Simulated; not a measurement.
**One crystal, many levels of theory: Ge5H (hydrogen-terminated (111) film, 10 layers)**

Wanted: a ladder of band gaps for Ge5H (hydrogen-terminated (111) film, 10 layers), cheapest first.

Program: an electronic-structure code. Level of theory: density functionals, hybrids and G0W0, plane waves, PAW. Results are calculated unless marked as measured.

## Step 1: The structure

The cell holds 12 atoms: 10 Ge and 2 H. Cell: a = 4.001 Å, b = 4.001 Å, c = 57.000 Å, α = 90.0°, β = 90.0°, γ = 120.0°. It derives from Ge. Vacuum lies along c.

The structure was relaxed with PBEsol (ions only). The runs that relaxed it are not among those shown. The Coulomb interaction is cut off across the vacuum.

## Step 2: PBEsol on the 6×6×1 mesh

The cheap functional maps the bands first; the places of the edges decide which points the dearer methods must see.

This step: DFT, PBEsol, plane waves, PAW; PAW set soft_1.

Contents of input.yaml:

```yaml
crystal:
  lattice:
    - [4.000810168, 0.0, 0.0]
    - [-2.000405084, 3.4648032412, 0.0]
    - [0.0, 0.0, 57.0]
  atoms:
    - { symbol: Ge, position: [0.3333333333, 0.6666666667, 0.3788484004] }
    - { symbol: Ge, position: [0.0, 0.0, 0.3925667021] }
    - { symbol: Ge, position: [0.0, 0.0, 0.4354536141] }
    - { symbol: Ge, position: [0.6666666667, 0.3333333333, 0.4498048235] }
    - { symbol: Ge, position: [0.6666666667, 0.3333333333, 0.4928244269] }
    - { symbol: Ge, position: [0.3333333333, 0.6666666667, 0.5071755731] }
    - { symbol: Ge, position: [0.3333333333, 0.6666666667, 0.5501951765] }
    - { symbol: Ge, position: [0.0, 0.0, 0.5645463859] }
    - { symbol: Ge, position: [0.0, 0.0, 0.6074332979] }
    - { symbol: Ge, position: [0.6666666667, 0.3333333333, 0.6211515996] }
    - { symbol: H, position: [0.3333333333, 0.6666666667, 0.3516051831] }
    - { symbol: H, position: [0.6666666667, 0.3333333333, 0.6483948169] }
  periodic: [true, true, false]
kpoints:
  mp_grid: { grid: [6, 6, 1] }
  band_path:
    path:
      - [0, 0, 0]
      - [0.5, 0, 0]
      - [0.3333333333333, 0.3333333333333, 0]
      - [0, 0, 0]
    npoints: 10
hamiltonian:
  xc: pbesol
  pseudopotentials: { kind: paw, paw: { folder: soft_1 }, xc_functional: pbe }
scf:
  occupations: { method: fermi_dirac, width: 0.02 }
  n_extra_bands: 8
output:
  eigenvalues: true
  forces: true
  stress: true
  write_density: true
  write_potential: true
  elf: true
  volumetric_format: npy
```

Run with:

```
> dft run input.yaml --threads 3 --pin off --max-ram 92160MiB --backend cuda --events-out ev --progress --plain --runs-dir out --devices 1 --max-vram 13GiB
```

Numbers of over 12 decimals in the logs are rounded to 6 here.

Log:

```text
scf.n_extra_bands = 8 over 71 filled bands (N_el = 142.0): the run solves 79 bands
GPUs: using 1 of 1 available (devices: 1).
Engine: dft, x86_64-unknown-linux-gnu
Pseudopotentials: kind: paw
Pseudopotential: Ge, paw, valence charge 14, recommended cutoff 420 eV (normal), soft_1/Ge.paw
Pseudopotential: H, paw, valence charge 1, recommended cutoff 420 eV (normal), soft_1/H.paw
Functional definition: PBEsol
  exchange = pbesol_x
  correlation = pbesol_c
device memory: the entry about to start is reckoned to put 7.2 GiB on a device that reports 54.5 GiB free (of which the cap on the GPU budget leaves the run 13.0 GiB)
GPU FFT provider: cuFFT
GPU libraries: cuBLAS 13.8.2, cuFFT 12.4.0, cuSOLVER 12.3.4
Crystal: 12 atoms, lattice volume = 790.135 Å³
Basis set: ecut = 420 eV, 15563 PW (Γ), exchange–correlation on 54×54×768 points (8 copies of the dense FFT grid, shifted against one another)
Bands: 79, of which v1, the nominal top of the filled ones, is band 71 counted from 1 (70 counted from 0)
Symmetry: 12 space group operations
Space group: P-3m1 (ITA 164), of the structure as read, at distance tolerance 9.2e-5 Å
k-points: 7 of 36
Non-local potential: Ge, projectors of the file, l = 0: 2, l = 1: 2, l = 2: 3, l = 3: 1
Non-local potential: H, projectors of the file, l = 0: 2, l = 1: 1
PAW form: soft (Blöchl's): semilocal exchange-correlation on the pseudo side does not see the compensation charge
PAW frozen core: Ge, regenerated for the run's functional, and the local potential with it (the file was generated under x = pbe(κ = 0.804, μ = 0.219515), c = pbe(β = 0.066725))
PAW one-centre angular grid: Ge, 590 points (default); XC on 64 Gauss nodes
PAW one-centre angular grid: H, 110 points (default); XC on 64 Gauss nodes
Initial density: superposition of atomic densities (neutral atoms: chi_scale 0, normalization atom)
Initial wavefunctions: pseudopotential atomic-orbital guess
GPU buffer pool allocated for 279936 grid points (all kernels)
GPU transforms: local potential and band sums: pruned to the plane-wave sphere, on 27×27×384
Functional: x = pbesol(κ = 0.804, μ = 0.123457), c = pbesol(β = 0.046)
iter 1 solved again at ethr=2.52e-3 eV; its pass at ethr=3.10e-3 eV (dr2=3.57e0 eV) is discarded
SCF iter   1: F=—  HF=-42566.442945 eV  |F-HF|=—  |Δ(HF+E_count)|=         —  Δρ=2.33e-2  dr2=3.54e0  ethr=2.52e-3  ⟨swp⟩=1.1  Hψ=3154  notcnv=0
preconditioner: auto → Resta (q_TF=auto, 2.050 Å⁻¹)  ε∞=1.6  [insulator: Δε(μ)=0.388 eV  Ē_g=21.182 eV  σ=0.020 eV  W_gap=1.00  n_scr=138 (ndim 8)  ℏωp=15.7 eV  f_vac=0.675  D(μ)=0.00/eV (n_scr^D=0)  ε∞_Penn≈1.6  vacuum switching on, ρ_ref=3.3e-2 e/Å³]
SCF iter   2: F=—  HF=-42565.795933 eV  |F-HF|=—  |Δ(HF+E_count)|=   6.47e-1  Δρ=1.12e-2  dr2=8.15e-1  ethr=2.49e-3  ⟨swp⟩=3.0  Hψ=739  notcnv=0
SCF iter   3: F=—  HF=-42565.791543 eV  |F-HF|=—  |Δ(HF+E_count)|=   4.39e-3  Δρ=3.13e-3  dr2=1.73e0  ethr=5.74e-4  ⟨swp⟩=4.1  Hψ=1119  notcnv=0  defer=9
SCF iter   4: F=—  HF=-42565.642621 eV  |F-HF|=—  |Δ(HF+E_count)|=   1.49e-1  Δρ=1.37e-3  dr2=4.42e-2  ethr=5.74e-4  ⟨swp⟩=4.1  Hψ=967  notcnv=0  defer=11
SCF iter   5: F=—  HF=-42565.638416 eV  |F-HF|=—  |Δ(HF+E_count)|=   4.20e-3  Δρ=7.01e-4  dr2=3.49e-3  ethr=3.12e-5  ⟨swp⟩=4.1  Hψ=869  notcnv=0  defer=13
SCF iter   6: F=—  HF=-42565.638727 eV  |F-HF|=—  |Δ(HF+E_count)|=   3.11e-4  Δρ=2.57e-4  dr2=3.00e-4  ethr=2.46e-6  ⟨swp⟩=3.0  Hψ=792  notcnv=0  defer=13
SCF iter   7: F=—  HF=-42565.638811 eV  |F-HF|=—  |Δ(HF+E_count)|=   8.38e-5  Δρ=4.18e-5  dr2=3.67e-5  ethr=2.12e-7  ⟨swp⟩=3.0  Hψ=1112  notcnv=0  defer=13
SCF iter   8: F=—  HF=-42565.639083 eV  |F-HF|=—  |Δ(HF+E_count)|=   2.72e-4  Δρ=1.53e-5  dr2=1.87e-6  ethr=2.59e-8  ⟨swp⟩=2.3  Hψ=675  notcnv=0  defer=13
SCF iter   9: F=—  HF=-42565.639084 eV  |F-HF|=—  |Δ(HF+E_count)|=   1.28e-6  Δρ=3.18e-6  dr2=3.17e-7  ethr=1.31e-9  ⟨swp⟩=3.9  Hψ=1186  notcnv=0  defer=13
SCF iter  10: F=-42565.639084 eV  HF=-42565.639084 eV  |F-HF|=4.98e-8  |Δ(HF+E_count)|=   2.07e-8  Δρ=1.06e-6  dr2=4.90e-8  ethr=7.04e-11  ⟨swp⟩=21.7  Hψ=5742  notcnv=0
SCF 1 converged in 10 iterations: F = -42565.639084 eV  dr2 = 4.90e-8
[...]
device memory: the entry about to start is reckoned to put 5.2 GiB on a device that reports 49.9 GiB free (of which the cap on the GPU budget leaves the run 13.0 GiB)
NSCF: frozen V_eff on 31 k-points
WARN: The output density's exchange-correlation potential varies sharply where the density is thin. Do not read a vacuum level from v_tot or v_xc, or from such a field of the output density. On a cell that repeats whose density bears no net charge and no dipole along the vacuum's axis use v_es (v_loc + v_h of the components); under efield.dipole_correction with no amplitude use v_es + v_field, which holds any externa [...]
SCF converged after 10 iterations
Free energy (F): -42565.639084 eV
Harris-Foulkes:  -42565.639084 eV  (|F-HF|=4.98e-8)
Internal energy: -42565.639069 eV  (E = F + TS)
E sigma→0 (E₀):  -42565.639076 eV
Entropy (-TS):   -0.000015 eV (-0.001 meV/atom)
Fermi energy:    -4.121549 eV
--- Per-component energies (eV) ---
  E_band       = -3295.210461
  E_kinetic    = 954.503025
  E_local      = -1181370.977689  (includes V_loc(G=0)·N_el)
  E_nonlocal   = 2198.794624
  E_hartree    = 589260.459860
  E_xc         = -726.896124
  E_vxc        = -672.474239  (∫ρ·V_xc dr)
  E_paw        = -19729.350371  (= ΣΔE_a)
  E_vpaw       = -2925.849139  (= ΣTr[D̂ρ^β])
  E_aug_tail   = -0.001603  (compensation charges beyond the density's cutoff)
  E_ewald      = 566838.649831
  E_core_change = 9.179378  (= ΣΔE_core)
  E_smearing   = -0.000015  (= −TS)
  E_closure    = 0.000000  (closes the sum)
  Σ components = -42565.639084   (vs F -42565.639084, Δ=0.00e0)
--- Forces (eV/Å), atoms counted from 1 ---
  atom   1  Ge     0.00000000    -0.00000000     0.00253987
  atom   2  Ge     0.00000000     0.00000000     0.00422554
  atom   3  Ge     0.00000000    -0.00000000    -0.00247936
  atom   4  Ge     0.00000000     0.00000000     0.00065954
  atom   5  Ge     0.00000000    -0.00000000    -0.00009664
  atom   6  Ge     0.00000000     0.00000000     0.00009664
  atom   7  Ge     0.00000000    -0.00000000    -0.00065954
  atom   8  Ge     0.00000000     0.00000000     0.00247936
  atom   9  Ge     0.00000000    -0.00000000    -0.00422554
  atom  10  Ge     0.00000000     0.00000000    -0.00253987
  atom  11  H      0.00000000     0.00000000    -0.00429152
  atom  12  H      0.00000000    -0.00000000     0.00429152
  max |Σ_I F_I| component: 1.85e-17 eV/Å
--- 2D stress c σ (N/m, compression-positive) ---
        0.768445       0.000000       0.000000
        0.000000       0.768445       0.000000
        0.000000       0.000000       0.000000
  P = ½ c Tr σ = 0.7684 N/m
--- Band table (eV; the first three rows and the last of 7) ---
  k-point 0: bands = [... 67 lower, -4.6076, -4.6076, -4.2783, -4.2783, -3.9787, -3.8180, -3.7065, -3.5114, ... 4 higher]
  k-point 1: bands = [... 67 lower, -5.5069, -5.1292, -5.0786, -4.7208, -2.8419, -2.5534, -2.5201, -2.4290, ... 4 higher]
  k-point 2: bands = [... 67 lower, -6.2426, -5.7924, -5.7643, -5.4199, -3.3672, -3.3249, -3.0369, -2.6929, ... 4 higher]
  k-point 6: bands = [... 67 lower, -6.9323, -6.7138, -6.7138, -6.6278, -2.3630, -2.3630, -2.3166, -1.3492, ... 4 higher]
  ° read free of the cell's end (the report's vacuum.weakly_bound_levels)
```

It took 15 s on 1 × NVIDIA H100 80GB HBM3 (shared by 6 runs) with 3 threads of AMD EPYC 7R13 (Zen 3), shared host; peak memory 1.3 GiB.

Reading the cycles: dr2 is the Hartree energy of the density residual (eV), the measure of convergence; HF is the Harris–Foulkes estimate of the energy, which meets the free energy F at convergence.

Numbers from this step:

```
filled bands                    : 71
gap                             : 0.2996 eV
valence top at                  : Γ
conduction bottom at            : Γ
least direct gap                : 0.2996 eV
cell height                     : 57 Å
thickness between outer atoms   : 16.92 Å
ionisation potential (top face) : 4.278 eV
electron affinity (top face)    : 3.979 eV
```

The gap is direct, at Γ.

## Step 3: PBEsol+SOC on the 6×6×1 mesh

Spin-orbit coupling can split or shift the edges; a non-collinear run measures by how much.

This step: DFT, PBEsol with spin-orbit coupling, plane waves, PAW; PAW set soft_1.

Edit input.yaml of step 2 so:

```diff
@@ -22,14 +22,13 @@
   band_path:
-    path:
-      - [0, 0, 0]
-      - [0.5, 0, 0]
-      - [0.3333333333333, 0.3333333333333, 0]
-      - [0, 0, 0]
-    npoints: 10
+    path: [[0.0, 0.0, 0.0], [0.5, 0.0, 0.0], [0.3333333333, 0.3333333333, 0.0]]
+    npoints: 1
 hamiltonian:
   xc: pbesol
-  pseudopotentials: { kind: paw, paw: { folder: soft_1 }, xc_functional: pbe }
+  pseudopotentials: { kind: paw_fr, paw: { folder: soft_1 }, xc_functional: pbe }
 scf:
   occupations: { method: fermi_dirac, width: 0.02 }
-  n_extra_bands: 8
+  n_extra_bands: 16
+magnetization:
+  noncollinear: true
+  spin_orbit: true
 output:
@@ -38,5 +37 @@
   stress: true
-  write_density: true
-  write_potential: true
-  elf: true
-  volumetric_format: npy
```

Log:

```text
[...]
GPUs: using 1 of 1 available (devices: 1).
[...]
non-collinear run that drives no moment, with spin-orbit: no starting moment large enough to seed its density (crystal.atoms[].spin), no starting occupations that ask for one, no magnetisation constraint and no magnetic field, so the semilocal B_xc is pinned to zero
[...]
GPU FFT provider: cuFFT
GPU libraries: cuBLAS 13.8.2, cuFFT 12.4.0, cuSOLVER 12.3.4
Crystal: 12 atoms, lattice volume = 790.135 Å³
Basis set: ecut = 420 eV, 15563 PW (Γ), exchange–correlation on 54×54×768 points (8 copies of the dense FFT grid, shifted against one another)
Bands: 158, of which v1, the nominal top of the filled ones, is band 142 counted from 1 (141 counted from 0)
Symmetry: 12 space group operations + 12 with time reversal
[...]
k-points: 7 of 36
[...]
atom  10  Ge     0.00000000     0.00000000    -0.00226282
  atom  11  H      0.00000000     0.00000000    -0.00253675
  atom  12  H      0.00000000    -0.00000000     0.00253675
  max |Σ_I F_I| component: 9.40e-18 eV/Å
--- 2D stress c σ (N/m, compression-positive) ---
        0.740790       0.000000       0.000000
        0.000000       0.740790       0.000000
        0.000000       0.000000       0.000000
  P = ½ c Tr σ = 0.7408 N/m
--- Band table (eV; the first three rows and the last of 7) ---
  k-point 0: bands = [... 138 lower, -4.3626, -4.3626, -4.1801, -4.1801, -3.9768, -3.9768, -3.8165, -3.8165, ... 12 higher]
  k-point 1: bands = [... 138 lower, -5.0575, -5.0575, -4.7106, -4.7106, -2.8422, -2.8422, -2.5528, -2.5528, ... 12 higher]
  k-point 2: bands = [... 138 lower, -5.7507, -5.7507, -5.4050, -5.4050, -3.3656, -3.3656, -3.3234, -3.3234, ... 12 higher]
  k-point 6: bands = [... 138 lower, -6.7133, -6.7133, -6.6277, -6.6277, -2.3626, -2.3626, -2.3616, -2.3616, ... 12 higher]
  ° read free of the cell's end (the report's vacuum.weakly_bound_levels)
[key lines of the parts left out:]
SCF converged after 10 iterations
Magnetization: |M| = 0.0000 μB,  M = (+0.0000, +0.0000, +0.0000) μB
Free energy (F): -42566.580572 eV
Fermi energy:    -4.078463 eV
```

Run time: 14 s. Hardware: 1 × NVIDIA H100 80GB HBM3 (shared by 6 runs) with 3 threads; peak memory 1.4 GiB.

This step gave:

```yaml
gap: 0.2033 eV
valence_top_at: Γ
conduction_bottom_at: Γ
least_direct_gap: 0.2033 eV
cell_height: 57 Å
thickness_between_outer_atoms: 16.92 Å
ionisation_potential_top_face: 4.180 eV
electron_affinity_top_face: 3.977 eV
```

The gap stands −0.10 eV against PBEsol.

## Step 4: HSE06 on the 6×6×1 mesh

The screened hybrid is the usual rung above semilocal functionals: a quarter of exact exchange, cut off beyond a few ångström.

This step: DFT, HSE06, plane waves, PAW; PAW set soft_1.

Edit input.yaml of step 3 so:

```diff
@@ -25,13 +25,8 @@
 hamiltonian:
-  xc: pbesol
-  pseudopotentials: { kind: paw_fr, paw: { folder: soft_1 }, xc_functional: pbe }
+  xc: hse06
+  pseudopotentials: { kind: paw, paw: { folder: soft_1 } }
 scf:
-  occupations: { method: fermi_dirac, width: 0.02 }
-  n_extra_bands: 16
-magnetization:
-  noncollinear: true
-  spin_orbit: true
+  occupations: { method: fixed }
+  n_extra_bands: 8
 output:
   eigenvalues: true
-  forces: true
-  stress: true
```

Log:

```text
[...]
GPUs: using 1 of 1 available (devices: 1).
[...]
davidson cushion auto → on  (no smearing: the cushion is to keep the highest requested band from converging to the state above it; pin scf.eigensolver.cushion to override)
[...]
GPU FFT provider: cuFFT
GPU libraries: cuBLAS 13.8.2, cuFFT 12.4.0, cuSOLVER 12.3.4
Crystal: 12 atoms, lattice volume = 790.135 Å³
Basis set: ecut = 420 eV, 15563 PW (Γ)
[...]
k-point 0: bands = [... 67 lower, -4.9751, -4.9751, -4.6259, -4.6259, -3.6250, -3.4562, -3.2396, -3.1117, ... 4 higher]
  k-point 1: bands = [... 67 lower, -5.9447, -5.5241, -5.4798, -5.0966, -2.4309, -2.2275, -2.1979, -2.0705, ... 4 higher]
  k-point 2: bands = [... 67 lower, -6.7518, -6.2605, -6.2090, -5.8580, -3.0950, -2.9737, -2.7423, -2.3748, ... 4 higher]
  k-point 6: bands = [... 67 lower, -7.4848, -7.2552, -7.2552, -7.1662, -2.0188, -2.0188, -1.9545, -0.8846, ... 4 higher]
  the weakly bound empty levels are not read free of the cell's end (exact_exchange)
[key lines of the parts left out:]
Free energy (F): -42989.956149 eV
Fermi energy:    -4.625879 eV
```

Elapsed: 2 min, on 1 × NVIDIA H100 80GB HBM3 (shared by 6 runs) with 3 threads; peak memory 2.5 GiB; 2.8 min of CPU time.

Numbers from this step:

| Item | Value |
| --- | --- |
| gap | 1.001 eV |
| valence top at | Γ |
| conduction bottom at | Γ |
| least direct gap | 1.001 eV |
| ionisation potential (top face) | 4.626 eV |
| electron affinity (top face) | 3.625 eV |

The gap stands +0.70 eV against PBEsol.

[end of part 1 of 2]

[Paths, hosts, dates, memory and timing lines, banners, echoed tables and standing remarks are left out of the program output.]

[Logs are printed without paths, hosts, clocks, repeated set-up lines and the standing remarks that a program may print on its own settings, such as how far it seeks lower states.]

[Runs of the session that timed out or met a known fault of the program may be left out.]

[Cells called generated may have been cut or substituted from an entry of the Crystallography Open Database or the Materials Project.]

[Hosts, paths, dates, database ids (printed as entryN), source tags and the programs' standing remarks are cut or masked in the printed files.]
